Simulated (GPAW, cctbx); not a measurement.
# How far are the atoms of KCdCuSe2 from free atoms?

Question: by how much does bonding change the X-ray structure factors of KCdCuSe2, how firmly does DFT give the change, and what does a routine refinement make of it?

The cell comes from substitution in a known structure type and wasn't matched to any measured phase. All numbers below are calculated.

**1. Relax the structure**

The density hangs on the geometry, so cell and atoms are relaxed first, with the symmetry held. The cutoff is set higher than for the density because stress converges slowly with plane waves.

Settings: GPAW 26.7.0, PBE, 570 eV, 4×4×4 k-points, Fermi–Dirac width 0.05 eV, BFGS to 0.03 eV/Å.

```text
cell
1.0
     0.000000000   -4.063000000    0.000000000
     4.063000000    0.000000000    0.000000000
    -2.031500000    2.031500000    6.849500000
Cd Se Cu K
1 2 1 1
Direct
0.750000000 0.250000000 0.500000000
0.354200000 0.354200000 0.708400000
0.645800000 0.645800000 0.291600000
0.250000000 0.750000000 0.500000000
0.000000000 0.000000000 0.000000000
```

```console
$ OMP_NUM_THREADS=1 mpirun -n 4 gpaw python run.py > gpaw.log
```

```text
BFGS:    0      -15.205493        2.563390
BFGS:    1      -15.470991        1.965562
BFGS:    2      -15.929022        0.335663
BFGS:    3      -15.947499        0.182838
...
BFGS:    7      -15.964918        0.176155
BFGS:    8      -15.968662        0.076729
BFGS:    9      -15.969360        0.022149
cell  4.2304 4.2304 7.7153  105.91 105.91 90.00
volume 127.275 A^3, largest force 0.015 eV/A, largest stress 0.14 GPa
```

The cell moved far, while the k-mesh and basis were chosen for the start, so the final shape may be somewhat biased.

After 9 steps the volume has changed by +12.6 % and the energy by -0.764 eV; the largest stress left is 0.14 GPa. It took 2.7 min on 4 cores of Intel(R) Xeon(R) Platinum 8488C (Sapphire Rapids) (shared host), peak memory 1.5 GiB.

Relaxed structure: I-4m2 (no. 119), a = 4.2304 Å, b = 4.2304 Å, c = 14.2236 Å, α = 90.00°, β = 90.00°, γ = 90.00°.

```
atom  mult.    x    y       z
 Cd1      2    0  1/2     1/4
 Se1      4    0    0  0.3645
 Cu1      2  1/2    0     1/4
  K1      2    0    0       0
```

**2. Density and charge transfer**

X-rays see the whole electron density, so the PAW density is rebuilt with its core regions. Subtracting spherical free atoms from the same code cancels the cores and leaves the deformation density Δρ, the part due to bonding.

Settings: PBE, 450 eV, 5×5×5 k-points, Fermi–Dirac width 0.05 eV; primitive cell of 5 atoms.

```console
$ OMP_NUM_THREADS=1 mpirun -n 4 gpaw python run.py > gpaw.log
```

```text
|iter:   1|       0s |  -17.026356 | -0.06 |       |
|iter:   2|       1s |  -16.606241 | -1.84 | -1.19 |
|iter:   3|       3s |  -16.013968 | -1.67 | -1.27 |
...
|iter:   8|       9s |  -15.898241c| -5.63 | -3.31 |
|iter:   9|      10s |  -15.898249c| -6.97 | -3.79 |
|iter:  10|      12s |  -15.898250c| -7.50c| -4.23c|
```

```text
gpts.py:43: UserWarning: Initial realspace grid (21,21,40) inconsistent with symmetries.
gpts.py:43: UserWarning: Initial realspace grid (21,21,40) inconsistent with symmetries.
gpts.py:43: UserWarning: Initial realspace grid (21,21,40) inconsistent with symmetries.
gpts.py:43: UserWarning: Initial realspace grid (21,21,40) inconsistent with symmetries.
gpts.py:70: UserWarning: Using symmetrized grid: (40,40,40).
gpts.py:70: UserWarning: Using symmetrized grid: (40,40,40).
gpts.py:70: UserWarning: Using symmetrized grid: (40,40,40).
gpts.py:70: UserWarning: Using symmetrized grid: (40,40,40).
grid (80, 80, 80)  electrons 164.000  moved by bonding 0.930 e
deformation density beyond 0.5 A of the nuclei: max 0.092, min -0.086 e/A^3
atom        x       y       z   Voronoi charge  moment
Cd1    0.7500  0.2500  0.5000      0.314       0.00
Se2    0.3645  0.3645  0.7289     -0.300       0.00
Se3    0.6355  0.6355  0.2711     -0.300       0.00
Cu4    0.2500  0.7500  0.5000      0.046       0.00
K 5    0.0000  0.0000  0.0000      0.240       0.00
mean inner potential of superposed free atoms 14.131 V
total magnetic moment 0.000 muB
```

Deformation density in a plane through the shortest contact of the Cd atom at the origin, in 0.01 e/Å³ (clipped at ±99); x from -1.6 to 4.3 Å, y from 2.4 down to -2.4 Å:

```text
  3  -6   .   .   1   2   1   0  -1  -1  -1  -1   0   0   1   3
  2  -6  -7  -3   3   2   1   0  -1  -1  -1  -1   0   0   0   1
  2   1   2   5   5   2   0   0   0   0   0   0   0   0   0   0
  1   2   3   3   1  -1  -1  -1   1   1   2   2   1   1   0   0
  0  -1  -2  -7  -7  -7  -4   0   2   3   2   3   3   2   1   0
 -1  -3  -6   0   .   1  -7   0   5   2  -1   .   3   3   2   0
 -2  -3  -5   .   .   .  -7   0   5  -1   .   .   .   3   2   0
 -1  -3  -6  -1   .   0  -7   0   4  -2  -8   .  -2   2   2   0
 -1  -2  -3  -7  -5  -5  -3   0   2   0  -3  -1   4   4   2   0
 -1  -1  -1  -3  -3  -3  -2   0   1   1   2   4   5   2   0  -1
 -1   0  -1  -1  -1  -2  -1  -1   0   0   1   0  -3  -5  -4  -2
 -1  -1  -1  -1  -1  -1  -1  -1  -1  -1  -3  -7  -1   0  -6  -3
 -1  -1  -1  -1  -1  -1  -1  -1  -1  -2  -4  -2   .   .   4  -6
```

Atoms in or within 0.15 Å of the plane: Cd (0.0, 0.0), Se (2.7, 0.0) Å. Dots mark points within about 0.45 Å of a nucleus; large values next to them are atomic features.

Se gains most (-0.30 e) and Cd loses most (+0.31 e); Se is the most electronegative element, but the order of the others doesn't follow electronegativity. Such charges fall far short of formal ones, since overlapping free atoms already put density on their neighbours. Along the shortest contact from the Cd atom at the map's origin, Cd–Se at 2.67 Å, Δρ is +0.04 e/Å³ at the midpoint; the highest value on the line, +0.10, lies at the edge of the range, 0.5 Å from Cd, and is an atomic rather than a bond feature: little piles up between the atoms. At the midpoints of other shortest contacts it is +0.05 (Se–Cu, 2.67 Å) and +0.01 (Cd–Cu, 2.99 Å) e/Å³. Point values carry grid noise of about 0.01 e/Å³. The run needed 10 iterations, 24 s.

**3. From the density to structure factors**

The Fourier components of Δρ, added to those of the free atoms, give the static X-ray structure factors; the Mott–Bethe relation turns them into the Fourier components V of the potential that fast electrons feel.

```text
static structure factors of the conventional cell: F in electrons, V (Mott-Bethe) in volts
   h  k  l      d  |F| table  |F| free   |F| DFT   change   |V| free  |V| DFT  change %
   0  0  2  7.1118   130.491   130.454   130.372   -0.083     3.193    3.269      2.4
   1  0  1  4.0549    59.078    59.164    59.469    0.306     1.468    1.410     -4.0
   0  0  4  3.5559    53.112    52.950    51.993   -0.957     1.775    1.992     12.3
   1  0  3  3.1565   130.048   130.156   130.537    0.381     4.635    4.566     -1.5
   1  1  0  2.9913    11.715    12.055    12.716    0.661     1.280    1.174     -8.3
   1  1  2  2.7574   142.467   142.143   141.894   -0.249     4.367    4.401      0.8
   0  0  6  2.3706    55.017    54.567    54.358   -0.209     0.891    0.912      2.4
   1  0  5  2.3606    79.203    79.321    79.385    0.063     2.566    2.561     -0.2
   1  1  4  2.2891   196.201   195.809   195.359   -0.449     4.854    4.897      0.9
   2  0  0  2.1152   245.307   244.891   244.346   -0.546     6.695    6.739      0.7
   2  0  2  2.0274   104.587   104.117   103.775   -0.341     2.209    2.234      1.1
   2  1  1  1.8754    49.377    49.443    49.393   -0.050     0.932    0.933      0.1
   1  1  6  1.8579   173.002   172.568   172.295   -0.273     4.479    4.496      0.4
   1  0  7  1.8316    73.905    73.893    73.691   -0.202     1.495    1.507      0.8
```

The largest X-ray change is -0.96 e on 004, 1.8 % of |F|. For electrons V goes as (Z − F)/g², so a change of F counts against Z − F, which is small at low angle and wherever the atoms' terms cancel: |V| of 004 moves by +12.3 % (1.77 to 1.99 V) against -1.8 % in |F|. The tabulated Hartree–Fock atoms differ from the free DFT atoms by up to 0.47 e, so the choice of reference atom matters too.

**4. How cheap can the run be?**

Cutoff and k-mesh: one is changed at a time, to find what the result needs.

| run | ΔF 004 (e) | ΔF 110 (e) | ΔF 200 (e) | q(Se) (e) | moved (e) | time |
| --- | --- | --- | --- | --- | --- | --- |
| 450 eV 5×5×5 | -0.957 | +0.661 | -0.546 | -0.300 | 0.930 | 24 s |
| 250 eV 5×5×5 | -0.980 | +0.656 | -0.573 | -0.299 | 0.932 | 12 s |
| 350 eV 5×5×5 | -0.967 | +0.666 | -0.560 | -0.299 | 0.933 | 17 s |
| 750 eV 5×5×5 | -0.956 | +0.659 | -0.540 | -0.300 | 0.935 | 40 s |
| 450 eV 2×2×2 | -1.033 | +0.772 | -0.731 | -0.336 | 1.033 | 14 s |
| 450 eV 3×3×3 | -0.980 | +0.695 | -0.589 | -0.312 | 0.960 | 13 s |

Within 0.02 e of the base on all three: 350 eV 5×5×5 and 750 eV 5×5×5. The largest error, 0.185 e, comes with 450 eV 2×2×2. The moved charge is off by up to 11 % among these runs. Times are from shared hosts.

**5. What a spherical-atom refinement makes of it**

Routine crystallography fits spherical atoms. To see the bias, intensities are simulated from tabulated atoms plus the DFT change ΔF, so that bonding alone can misfit (8386 reflections of the full sphere, merged to the counts below, to 0.4 Å, 1 % proportional noise plus counting noise, assumed isotropic U as listed, Δρ smeared by the mean U) and refined with cctbx over different ranges.

| range | data | R1 | GooF | U Cd1 (true 0.0037) | U Se1 (true 0.0042) | U Cu1 (true 0.0045) | U K1 (true 0.0051) | largest shift (Å) | Δρ max, min (e/Å³) |
| --- | --- | --- | --- | --- | --- | --- | --- | --- | --- |
| all data | 1203 | 0.0050 | 0.95 | 0.0037 | 0.0042 | 0.0045 | 0.0051 | 0.0000 | 0.31, -0.38 |
| low resolution, d > 0.84 | 148 | 0.0035 | 1.01 | 0.0037 | 0.0042 | 0.0043 | 0.0049 | 0.0003 | 0.10, -0.08 |
| high order, d < 0.75 | 1003 | 0.0057 | 0.94 | 0.0037 | 0.0042 | 0.0045 | 0.0051 | 0.0000 | 0.30, -0.29 |
| occupancies free, d > 0.7 | 244 | 0.0036 | 1.01 | 0.0038 | 0.0042 | 0.0044 | 0.0052 | 0.0001 | 0.11, -0.14 |

With all data GooF is 0.95, so at this noise the bonding hardly shows; the top residual peak lies 2.23 Å from K and 2.50 Å from Cd. No U is off by more than 3 s.u. at low resolution. With Cd1 held at 1 and the scale free, the other occupancies refine to Se1 1.001(0.002), Cu1 0.999(0.003) and K1 1.002(0.003), within three s.u. of full.

**6. Answer**

Bonding moves 0.93 e in the primitive cell of KCdCuSe2 and changes the structure factors of the conventional cell in the table above by at most 0.96 e (004, 1.8 %), and among reflections above 2 % of the strongest by up to 5.5 % (110). The shortest bond, Cd–Se, has Δρ = +0.04 e/Å³ at its midpoint. Within 0.02 e of the base on all three: 350 eV 5×5×5 and 750 eV 5×5×5. The largest error, 0.185 e, comes with 450 eV 2×2×2. The moved charge is off by up to 11 % among these runs. With all data GooF is 0.95, so at this noise the bonding hardly shows. Limits: static density, frozen cores, no spin–orbit coupling.

[Outputs are excerpts: Python notices, other lines and further rows are left out; steps that failed or that the build refused (PBEsol, TPSS) are not shown.]

[Logs are printed without paths, hosts, clocks, repeated set-up lines and the standing remarks that a program may print on its own settings, such as how far it seeks lower states.]
